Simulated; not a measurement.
# Superlattices: InGaP2 by DFT and G0W0, part 2 of 3

Wanted: a short ladder of methods on each member of a series (InGaP2; superlattices).

PBEsol, HSE06 and G0W0, plane waves, PAW. Known limits of the many-body steps: not at the basis limit; no spin-orbit coupling; coarse k mesh.

So far. Step 4 (InGaP2, (GaP)1(InP)1 along [001]: HSE06): The gap stands +0.95 eV against PBEsol. Step 5 (InGaP2, (GaP)1(InP)1 along [001]: PBEsol+SOC): The gap stands −0.03 eV against PBEsol.

The structure was built from a prototype and need not be the compound's stable phase.

## 6. InGaP2, (GaP)2(InP)2 along [001]: PBEsol

This step: DFT, PBEsol, plane waves, PAW; PAW set soft_1.

The input, input.yaml:

```yaml
crystal:
  lattice:
    - [3.9921846874, 0.0, 0.0]
    - [0.0, 3.9946131011, 0.0]
    - [0.0, 0.0, 11.367118017]
  atoms:
    - { symbol: Ga, position: [0.0, 0.0, 0.0584875526] }
    - { symbol: P, position: [0.5, 0.0, 0.1740143415] }
    - { symbol: Ga, position: [0.5, 0.5, 0.2893808615] }
    - { symbol: P, position: [0.0, 0.5, 0.4037060052] }
    - { symbol: In, position: [0.0, 0.0, 0.5392547433] }
    - { symbol: P, position: [0.5, 0.0, 0.673910065] }
    - { symbol: In, position: [0.5, 0.5, 0.8083718985] }
    - { symbol: P, position: [0.0, 0.5, 0.9441462251] }
kpoints:
  mp_grid: { grid: [6, 6, 2] }
  band_path:
    path:
      - [[0.0, 0.0, 0.0], [0.5, 0.0, 0.0], [0.5, 0.5, 0.0], [0.0, 0.5, 0.0], [0.0, 0.0, 0.0], [0.0, 0.0, 0.5], [0.5, 0.0, 0.5], [0.5, 0.5, 0.5], [0.0, 0.5, 0.5], [0.0, 0.0, 0.5]]
      - [[0.5, 0.0, 0.0], [0.5, 0.0, 0.5]]
      - [[0.0, 0.5, 0.0], [0.0, 0.5, 0.5]]
      - [[0.5, 0.5, 0.0], [0.5, 0.5, 0.5]]
    npoints: 10
hamiltonian:
  xc: pbesol
  pseudopotentials: { kind: paw, paw: { folder: soft_1 }, xc_functional: pbe }
scf:
  occupations: { method: fermi_dirac, width: 0.02 }
  n_extra_bands: 6
output:
  eigenvalues: true
  write_density: true
  write_potential: true
  elf: true
  volumetric_format: npy
```

On the command line:

```console
dft run input.yaml --threads 4 --pin off --max-ram 17510MiB --backend cpu --events-out ev --progress --plain --runs-dir out
```

Numbers of over 12 decimals in the logs are rounded to 6 here.

Output:

```text
[...]
Crystal: 8 atoms, lattice volume = 181.274 Å³
Basis set: ecut = 420 eV, 3549 PW (Γ)
Bands: 42, of which v1, the nominal top of the filled ones, is band 36 counted from 1 (35 counted from 0)
Symmetry: 4 space group operations
[...]
k-points: 32 of 72
[...]
--- Band table (eV; the first three rows and the last of 32) ---
  k-point 0: bands = [... 32 lower, 5.5864, 6.9083, 7.0395, 7.0459, 8.0004, 8.4333, 8.5285, 9.3939, ... 2 higher]
  k-point 1: bands = [... 32 lower, 6.2638, 6.2681, 6.6154, 6.6242, 8.4083, 8.4452, 9.2871, 9.5090, ... 2 higher]
  k-point 2: bands = [... 32 lower, 5.4967, 5.7084, 6.3863, 6.9471, 8.7381, 9.0669, 9.5494, 9.8939, ... 2 higher]
  k-point 31: bands = [... 32 lower, 4.1731, 4.1827, 4.2062, 4.2069, 9.4816, 9.5565, 9.5999, 9.6988, ... 2 higher]
[key lines of the parts left out:]
SCF converged after 9 iterations
Free energy (F): -21499.763817 eV
Fermi energy:    7.528771 eV
```

Elapsed: 36 s, on 4 threads of Arm Neoverse N1, shared host; peak memory 0.83 GiB.

This step gave:

- gap: 0.9545 eV
- valence top at: Γ
- conduction bottom at: Γ
- least direct gap: 0.9545 eV

The gap is direct, at Γ.

Symmetry: P-4m2, No. 115, tetragonal system. Conventional cell: a = 3.993 Å, b = 3.993 Å, c = 11.367 Å, α = 90.00°, β = 90.00°, γ = 90.00°. Ga has 4 P at 2.38 to 2.39 Å nearest. Nearest to P lie 4 Ga at 2.39 Å. P has 2 Ga at 2.38 Å and 2 In at 2.52 Å nearest. Nearest to In lie 4 P at 2.52 Å. Nearest to P lie 4 In at 2.52 Å. It derives from GaP. Farther neighbours are not listed. That group holds within 0.01 Å; judged at 0.001 Å it is Pmm2 (No. 25).

The structure was relaxed with PBEsol.

## 7. InGaP2, (GaP)2(InP)2 along [001]: G0W0

This step: G0W0 on PBEsol, plane waves, PAW; PAW set soft_1.

input.yaml, the sections that differ from step 6:

```yaml
kpoints:
  mp_grid: { grid: [4, 4, 2] }
scf:
  occupations: { method: fixed }
gw:
  n_empty_bands: 351
  ecut_chi: 90.0
  qp_bands: [v2, c2]
  qp_kpoints: band_edges
  screening: { model: contour_deformation }
# crystal, hamiltonian: as in step 6
# output: removed
```

Output:

```text
[...]
Crystal: 8 atoms, lattice volume = 181.274 Å³
Basis set: ecut = 420 eV, 3549 PW (Γ)
Bands: 44, of which v1, the nominal top of the filled ones, is band 36 counted from 1 (35 counted from 0)
Symmetry: 4 space group operations
[...]
k-points: 18 of 32
[...]
1    38      8.4530    -7.7227    -3.7996   -11.7776  0.7688     8.7100     8.7083  root
[...]
16    35      4.4961   -15.6424     2.2132   -13.0160  0.7254     4.0765     4.0831  root
    16    36      4.4961   -15.6424     2.2132   -13.0160  0.7254     4.0765     4.0831  root
    16    37      8.5587    -6.7733    -3.6724   -10.5637  0.7801     8.6771     8.6768  root
    16    38      8.5636    -6.7705    -3.6687   -10.5574  0.7803     8.6822     8.6819  root
[key lines of the parts left out:]
SCF converged after 9 iterations
Free energy (F): -21499.604028 eV
Fermi energy:    7.061808 eV
```

The job ended after 9 min (4 threads; peak memory 2.6 GiB).

Numbers from this step:

| Quantity | Value |
| --- | --- |
| bands summed | 387 |
| RPA ε∞ on this mesh (eigenvalues) | 15.96, 19.81, 19.89 |
| plane waves in the screening matrix | 349 |
| G0W0 gap on the mesh | 1.677 eV |
| k of the valence top | 0, 0, 0 |
| k of the conduction bottom | 0, 0, 0 |
| starting gap on the mesh | 0.9482 eV |
| least direct G0W0 gap on the computed points | 1.677 eV |

The gap on the mesh goes from 0.95 eV to 1.68 eV, a correction of +0.73 eV. Between the two edge states, bare exchange in place of the xc potential would open the gap by 5.89 eV, and correlation takes back 5.16 eV.

## 8. InGaP2, (GaP)2(InP)2 along [001]: HSE06

This step: DFT, HSE06, plane waves, PAW; PAW set soft_1.

input.yaml: that of step 7 with these lines changed.

```diff
@@ -16,12 +16,24 @@
   mp_grid: { grid: [4, 4, 2] }
+  band_path:
+    path:
+      - [0.0, 0.0, 0.0]
+      - [0.5, 0.0, 0.0]
+      - [0.5, 0.5, 0.0]
+      - [0.0, 0.5, 0.0]
+      - [0.0, 0.0, 0.5]
+      - [0.5, 0.0, 0.5]
+      - [0.5, 0.5, 0.5]
+      - [0.0, 0.5, 0.5]
+    npoints: 1
 hamiltonian:
-  xc: pbesol
-  pseudopotentials: { kind: paw, paw: { folder: soft_1 }, xc_functional: pbe }
+  xc: hse06
+  pseudopotentials: { kind: paw, paw: { folder: soft_1 } }
 scf:
   occupations: { method: fixed }
-gw:
-  n_empty_bands: 351
-  ecut_chi: 90.0
-  qp_bands: [v2, c2]
-  qp_kpoints: band_edges
-  screening: { model: contour_deformation }
+  n_extra_bands: 6
+output:
+  eigenvalues: true
+  write_density: true
+  write_potential: true
+  elf: true
+  volumetric_format: npy
```

Output:

```text
[...]
Crystal: 8 atoms, lattice volume = 181.274 Å³
Basis set: ecut = 420 eV, 3549 PW (Γ)
Bands: 42, of which v1, the nominal top of the filled ones, is band 36 counted from 1 (35 counted from 0)
Symmetry: 4 space group operations
[...]
k-points: 18 of 32
[...]
SCF iter   1: F=—  HF=-21787.425645 eV  |F-HF|=—  |Δ(HF+E_count)|=         —  Δρ=3.92e-2  dr2=3.17e0  ethr=1.00e-1  ⟨swp⟩=4.8  Hψ=2377  notcnv=0
[...]
Fermi energy:    6.720039 eV
[...]
--- Band table (eV; the first three rows and the last of 18) ---
  k-point 0: bands = [... 32 lower, 5.1537, 6.6024, 6.7133, 6.7200, 8.6295, 8.8939, 9.0482, 9.9089, ... 2 higher]
  k-point 1: bands = [... 32 lower, 5.8924, 5.8966, 6.2738, 6.2832, 8.8883, 8.9452, 9.8089, 10.1203, ... 2 higher]
  k-point 2: bands = [... 32 lower, 5.1464, 5.4243, 5.4706, 6.4705, 9.4105, 9.8698, 10.1828, 10.4159, ... 2 higher]
  k-point 17: bands = [... 32 lower, 3.6711, 3.6724, 3.6731, 3.6738, 9.9301, 10.0270, 10.0718, 10.1948, ... 2 higher]
[key lines of the parts left out:]
Free energy (F): -21798.035095 eV
```

The job ended after 3.2 min (4 threads; peak memory 3.7 GiB).

This step gave:

| Item | Value |
| --- | --- |
| gap | 1.909 eV |
| valence top at | Γ |
| conduction bottom at | Γ |
| least direct gap | 1.909 eV |

The gap stands +0.95 eV against PBEsol.

## 9. InGaP2, (GaP)2(InP)2 along [001]: PBEsol+SOC

This step: DFT, PBEsol with spin-orbit coupling, plane waves, PAW; PAW set soft_1.

input.yaml: that of step 8 with these lines changed.

```diff
@@ -15,3 +15,3 @@
 kpoints:
-  mp_grid: { grid: [4, 4, 2] }
+  mp_grid: { grid: [6, 6, 2] }
   band_path:
@@ -28,7 +28,10 @@
 hamiltonian:
-  xc: hse06
-  pseudopotentials: { kind: paw, paw: { folder: soft_1 } }
+  xc: pbesol
+  pseudopotentials: { kind: paw_fr, paw: { folder: soft_1 }, xc_functional: pbe }
 scf:
-  occupations: { method: fixed }
-  n_extra_bands: 6
+  occupations: { method: fermi_dirac, width: 0.02 }
+  n_extra_bands: 12
+magnetization:
+  noncollinear: true
+  spin_orbit: true
 output:
```

Output:

```text
[...]
Crystal: 8 atoms, lattice volume = 181.274 Å³
Basis set: ecut = 420 eV, 3549 PW (Γ)
Bands: 84, of which v1, the nominal top of the filled ones, is band 72 counted from 1 (71 counted from 0)
Symmetry: 4 space group operations + 4 with time reversal
[...]
k-points: 32 of 72
Projection manifold: j_resolved (fully-relativistic pseudo-atomic orbitals)
[...]
k-point 0: bands = [... 68 lower, 7.0271, 7.0271, 7.0728, 7.0728, 8.0007, 8.0007, 8.4324, 8.4324, ... 8 higher]
  k-point 1: bands = [... 68 lower, 6.5844, 6.5844, 6.6477, 6.6477, 8.4068, 8.4068, 8.4437, 8.4437, ... 8 higher]
  k-point 2: bands = [... 68 lower, 6.3518, 6.4094, 6.9423, 6.9509, 8.7349, 8.7386, 9.0618, 9.0685, ... 8 higher]
  k-point 31: bands = [... 68 lower, 4.2286, 4.2286, 4.2348, 4.2348, 9.4795, 9.4795, 9.5402, 9.5402, ... 8 higher]
[key lines of the parts left out:]
SCF converged after 9 iterations
Magnetization: |M| = 0.0000 μB,  M = (+0.0000, +0.0000, +0.0000) μB
Free energy (F): -21503.684006 eV
Fermi energy:    7.537762 eV
```

It took 94 s on 4 threads; peak memory 1.8 GiB.

This step gave:

```yaml
gap: 0.9280 eV
valence_top_at: Γ
conduction_bottom_at: Γ
least_direct_gap: 0.9280 eV
```

The gap stands −0.03 eV against PBEsol.

## 10. InGaP2, (GaP)3(InP)3 along [001]: PBEsol

This step: DFT, PBEsol, plane waves, PAW; PAW set soft_1.

The input, input.yaml:

```yaml
crystal:
  lattice:
    - [3.9927471982, 0.0, 0.0]
    - [0.0, 3.9944829234, 0.0]
    - [0.0, 0.0, 17.0516838256]
  atoms:
    - { symbol: Ga, position: [0.0, 0.0, 0.0394086134] }
    - { symbol: P, position: [0.5, 0.0, 0.11641432] }
    - { symbol: Ga, position: [0.5, 0.5, 0.1932610037] }
    - { symbol: P, position: [0.0, 0.5, 0.2701560746] }
    - { symbol: Ga, position: [0.0, 0.0, 0.3470791767] }
    - { symbol: P, position: [0.5, 0.0, 0.4232672161] }
    - { symbol: In, position: [0.5, 0.5, 0.513662467] }
    - { symbol: P, position: [0.0, 0.5, 0.6034271711] }
    - { symbol: In, position: [0.0, 0.0, 0.6931822918] }
    - { symbol: P, position: [0.5, 0.0, 0.7830200075] }
    - { symbol: In, position: [0.5, 0.5, 0.8727025445] }
    - { symbol: P, position: [0.0, 0.5, 0.9632052681] }
kpoints:
  mp_grid: { grid: [6, 6, 2] }
  band_path:
    path:
      - [[0.0, 0.0, 0.0], [0.5, 0.0, 0.0], [0.5, 0.5, 0.0], [0.0, 0.5, 0.0], [0.0, 0.0, 0.0], [0.0, 0.0, 0.5], [0.5, 0.0, 0.5], [0.5, 0.5, 0.5], [0.0, 0.5, 0.5], [0.0, 0.0, 0.5]]
      - [[0.5, 0.0, 0.0], [0.5, 0.0, 0.5]]
      - [[0.0, 0.5, 0.0], [0.0, 0.5, 0.5]]
      - [[0.5, 0.5, 0.0], [0.5, 0.5, 0.5]]
    npoints: 10
hamiltonian:
  xc: pbesol
  pseudopotentials: { kind: paw, paw: { folder: soft_1 }, xc_functional: pbe }
scf:
  occupations: { method: fermi_dirac, width: 0.02 }
  n_extra_bands: 8
output:
  eigenvalues: true
  write_density: true
  write_potential: true
  elf: true
  volumetric_format: npy
```

Output:

```text
[...]
Crystal: 12 atoms, lattice volume = 271.957 Å³
Basis set: ecut = 420 eV, 5313 PW (Γ)
Bands: 62, of which v1, the nominal top of the filled ones, is band 54 counted from 1 (53 counted from 0)
Symmetry: 4 space group operations
[...]
k-points: 32 of 72
[...]
--- Band table (eV; the first three rows and the last of 32) ---
  k-point 0: bands = [... 50 lower, 6.1784, 6.9135, 7.0491, 7.0537, 8.0065, 8.2967, 8.3159, 8.8924, ... 4 higher]
  k-point 1: bands = [... 50 lower, 6.5917, 6.5949, 6.8774, 6.8832, 8.2920, 8.2970, 8.7630, 8.7946, ... 4 higher]
  k-point 2: bands = [... 50 lower, 6.1941, 6.2320, 6.4600, 6.9628, 8.6152, 9.0249, 9.1236, 9.3238, ... 4 higher]
  k-point 31: bands = [... 50 lower, 4.2719, 4.2864, 4.2867, 4.3634, 8.9823, 8.9833, 9.1054, 9.1071, ... 4 higher]
[key lines of the parts left out:]
SCF converged after 9 iterations
Free energy (F): -32249.649526 eV
Fermi energy:    7.536144 eV
```

It took 79 s on 4 threads; peak memory 1.5 GiB.

This step gave:

| Property | Result |
| --- | --- |
| gap | 0.9528 eV |
| valence top at | Γ |
| conduction bottom at | Γ |
| least direct gap | 0.9528 eV |

The gap is direct, at Γ.

Electronic bands along the path, in eV, zero at the top of the highest nominally filled band:

| point | band 51 | band 52 | band 53 | band 54 | band 55 | band 56 | band 57 | band 58 |
| --- | --- | --- | --- | --- | --- | --- | --- | --- |
| Γ | -0.88 | -0.14 | 0.00 | 0.00 | 0.95 | 1.24 | 1.26 | 1.84 |
| halfway | -0.82 | -0.78 | -0.77 | -0.22 | 1.73 | 1.77 | 1.82 | 2.45 |
| X | -1.50 | -0.83 | -0.77 | -0.77 | 1.62 | 1.79 | 1.82 | 2.04 |
| halfway | -1.94 | -1.91 | -1.86 | -1.81 | 2.31 | 2.32 | 2.60 | 2.71 |
| S | -2.64 | -2.58 | -2.58 | -2.51 | 1.50 | 1.50 | 1.82 | 1.94 |
| halfway | -1.94 | -1.91 | -1.86 | -1.81 | 2.31 | 2.32 | 2.60 | 2.71 |
| Y | -1.50 | -0.82 | -0.76 | -0.76 | 1.62 | 1.79 | 1.83 | 2.05 |
| halfway | -0.82 | -0.78 | -0.77 | -0.21 | 1.73 | 1.78 | 1.82 | 2.46 |
| Γ | -0.88 | -0.14 | 0.00 | 0.00 | 0.95 | 1.24 | 1.26 | 1.84 |
| halfway | -0.64 | -0.46 | -0.07 | -0.07 | 1.22 | 1.24 | 1.29 | 1.88 |
| Z | -0.46 | -0.46 | -0.18 | -0.17 | 1.24 | 1.24 | 1.71 | 1.74 |
| halfway | -0.94 | -0.75 | -0.60 | -0.27 | 1.72 | 1.86 | 1.97 | 2.22 |
| U | -1.11 | -0.83 | -0.77 | -0.77 | 1.21 | 1.37 | 2.28 | 2.57 |
| halfway | -2.08 | -2.02 | -1.86 | -1.84 | 2.25 | 2.26 | 2.32 | 2.36 |
| R | -2.78 | -2.77 | -2.77 | -2.69 | 1.93 | 1.93 | 2.05 | 2.05 |
| halfway | -2.08 | -2.02 | -1.86 | -1.84 | 2.25 | 2.26 | 2.32 | 2.36 |
| T | -1.11 | -0.82 | -0.76 | -0.76 | 1.22 | 1.37 | 2.29 | 2.58 |
| halfway | -0.94 | -0.75 | -0.59 | -0.27 | 1.73 | 1.86 | 1.97 | 2.23 |
| Z | -0.46 | -0.46 | -0.18 | -0.17 | 1.24 | 1.24 | 1.71 | 1.74 |
| jump to X | -1.50 | -0.83 | -0.77 | -0.77 | 1.62 | 1.79 | 1.82 | 2.04 |
| halfway | -1.28 | -0.83 | -0.77 | -0.77 | 1.36 | 1.52 | 2.10 | 2.35 |
| U | -1.11 | -0.83 | -0.77 | -0.77 | 1.21 | 1.37 | 2.28 | 2.57 |
| jump to Y | -1.50 | -0.82 | -0.76 | -0.76 | 1.62 | 1.79 | 1.83 | 2.05 |
| halfway | -1.28 | -0.82 | -0.76 | -0.76 | 1.36 | 1.53 | 2.11 | 2.36 |
| T | -1.11 | -0.82 | -0.76 | -0.76 | 1.22 | 1.37 | 2.29 | 2.58 |
| jump to S | -2.64 | -2.58 | -2.58 | -2.51 | 1.50 | 1.50 | 1.82 | 1.94 |

The cell holds 12 atoms: 3 Ga, 6 P and 3 In. Cell: a = 3.993 Å, b = 3.994 Å, c = 17.052 Å, α = 90.0°, β = 90.0°, γ = 90.0°. It derives from GaP. Regions: GaP, 6 atoms (3 Ga and 3 P); InP, 6 atoms (3 In and 3 P). The structure's axis is c.

The structure was relaxed with PBEsol.

## 11. InGaP2, (GaP)3(InP)3 along [001]: HSE06

This step: DFT, HSE06, plane waves, PAW; PAW set soft_1.

The input, input.yaml:

```yaml
crystal:
  lattice:
    - [3.9927471982, 0.0, 0.0]
    - [0.0, 3.9944829234, 0.0]
    - [0.0, 0.0, 17.0516838256]
  atoms:
    - { symbol: Ga, position: [0.0, 0.0, 0.0394086134] }
    - { symbol: P, position: [0.5, 0.0, 0.11641432] }
    - { symbol: Ga, position: [0.5, 0.5, 0.1932610037] }
    - { symbol: P, position: [0.0, 0.5, 0.2701560746] }
    - { symbol: Ga, position: [0.0, 0.0, 0.3470791767] }
    - { symbol: P, position: [0.5, 0.0, 0.4232672161] }
    - { symbol: In, position: [0.5, 0.5, 0.513662467] }
    - { symbol: P, position: [0.0, 0.5, 0.6034271711] }
    - { symbol: In, position: [0.0, 0.0, 0.6931822918] }
    - { symbol: P, position: [0.5, 0.0, 0.7830200075] }
    - { symbol: In, position: [0.5, 0.5, 0.8727025445] }
    - { symbol: P, position: [0.0, 0.5, 0.9632052681] }
kpoints:
  mp_grid: { grid: [4, 4, 2] }
  band_path:
    path:
      - [0.0, 0.0, 0.0]
      - [0.5, 0.0, 0.0]
      - [0.5, 0.5, 0.0]
      - [0.0, 0.5, 0.0]
      - [0.0, 0.0, 0.5]
      - [0.5, 0.0, 0.5]
      - [0.5, 0.5, 0.5]
      - [0.0, 0.5, 0.5]
    npoints: 1
hamiltonian:
  xc: hse06
  pseudopotentials: { kind: paw, paw: { folder: soft_1 } }
scf:
  occupations: { method: fixed }
  n_extra_bands: 8
output:
  eigenvalues: true
```

Output:

```text
[...]
Crystal: 12 atoms, lattice volume = 271.957 Å³
Basis set: ecut = 420 eV, 5313 PW (Γ)
Bands: 62, of which v1, the nominal top of the filled ones, is band 54 counted from 1 (53 counted from 0)
Symmetry: 4 space group operations
[...]
k-points: 18 of 32
[...]
SCF iter   1: F=—  HF=-32681.232474 eV  |F-HF|=—  |Δ(HF+E_count)|=         —  Δρ=3.91e-2  dr2=5.37e0  ethr=1.00e-1  ⟨swp⟩=4.7  Hψ=3495  notcnv=0
[...]
E sigma→0 (E₀):  -32697.066553 eV
Fermi energy:    6.728047 eV
[...]
--- Band table (eV; the first three rows and the last of 18) ---
  k-point 0: bands = [... 50 lower, 5.8002, 6.6108, 6.7231, 6.7280, 8.6266, 8.7570, 8.8229, 9.3738, ... 4 higher]
  k-point 1: bands = [... 50 lower, 6.2415, 6.2446, 6.5484, 6.5546, 8.7553, 8.7896, 9.2803, 9.3678, ... 4 higher]
  k-point 2: bands = [... 50 lower, 5.8839, 5.8939, 5.9436, 6.5014, 9.3324, 9.3652, 9.4495, 10.1127, ... 4 higher]
  k-point 17: bands = [... 50 lower, 3.7574, 3.7774, 3.7780, 3.8456, 9.4125, 9.4136, 9.5617, 9.5635, ... 4 higher]
[key lines of the parts left out:]
Free energy (F): -32697.066553 eV
```

Run time: 8.5 min. Hardware: 4 threads; peak memory 7.2 GiB; 32 min of CPU time.

This step gave:

```yaml
gap: 1.899 eV
valence_top_at: Γ
conduction_bottom_at: Γ
least_direct_gap: 1.899 eV
```

The gap stands +0.95 eV against PBEsol.

## 12. InGaP2, (GaP)3(InP)3 along [001]: PBEsol+SOC

This step: DFT, PBEsol with spin-orbit coupling, plane waves, PAW; PAW set soft_1.

input.yaml: that of step 11 with these lines changed.

```diff
@@ -19,3 +19,3 @@
 kpoints:
-  mp_grid: { grid: [4, 4, 2] }
+  mp_grid: { grid: [6, 6, 2] }
   band_path:
@@ -32,7 +32,10 @@
 hamiltonian:
-  xc: hse06
-  pseudopotentials: { kind: paw, paw: { folder: soft_1 } }
+  xc: pbesol
+  pseudopotentials: { kind: paw_fr, paw: { folder: soft_1 }, xc_functional: pbe }
 scf:
-  occupations: { method: fixed }
-  n_extra_bands: 8
+  occupations: { method: fermi_dirac, width: 0.02 }
+  n_extra_bands: 16
+magnetization:
+  noncollinear: true
+  spin_orbit: true
 output:
```

Output:

```text
[...]
Crystal: 12 atoms, lattice volume = 271.957 Å³
Basis set: ecut = 420 eV, 5313 PW (Γ)
Bands: 124, of which v1, the nominal top of the filled ones, is band 108 counted from 1 (107 counted from 0)
Symmetry: 4 space group operations + 4 with time reversal
[...]
k-points: 32 of 72
Projection manifold: j_resolved (fully-relativistic pseudo-atomic orbitals)
[...]
k-point 0: bands = [... 104 lower, 7.0352, 7.0352, 7.0809, 7.0809, 8.0070, 8.0070, 8.2951, 8.2951, ... 12 higher]
  k-point 1: bands = [... 104 lower, 6.8487, 6.8487, 6.9067, 6.9067, 8.2903, 8.2903, 8.2954, 8.2954, ... 12 higher]
  k-point 2: bands = [... 104 lower, 6.4471, 6.4696, 6.9581, 6.9666, 8.6119, 8.6149, 9.0223, 9.0232, ... 12 higher]
  k-point 31: bands = [... 104 lower, 4.3278, 4.3278, 4.3703, 4.3703, 8.9728, 8.9728, 8.9819, 8.9819, ... 12 higher]
[key lines of the parts left out:]
SCF converged after 10 iterations
Magnetization: |M| = 0.0000 μB,  M = (+0.0000, +0.0000, +0.0000) μB
Free energy (F): -32255.529636 eV
Fermi energy:    7.544972 eV
```

Elapsed: 4.8 min, on 4 threads; peak memory 3.5 GiB; 19 min of CPU time.

Numbers from this step:

```
gap                  : 0.9261 eV
valence top at       : Γ
conduction bottom at : Γ
least direct gap     : 0.9261 eV
```

The gap stands −0.03 eV against PBEsol.

[end of part 2 of 3]

[Paths, hosts, dates, memory and timing lines, banners, echoed tables and standing remarks are left out of the program output.]

[Logs are printed without paths, hosts, clocks, repeated set-up lines and the standing remarks that a program may print on its own settings, such as how far it seeks lower states.]

[Runs of the session that timed out or met a known fault of the program may be left out.]

[Cells called generated may have been cut or substituted from an entry of the Crystallography Open Database or the Materials Project.]

[Hosts, paths, dates, database ids (printed as entryN), source tags and the programs' standing remarks are cut or masked in the printed files.]
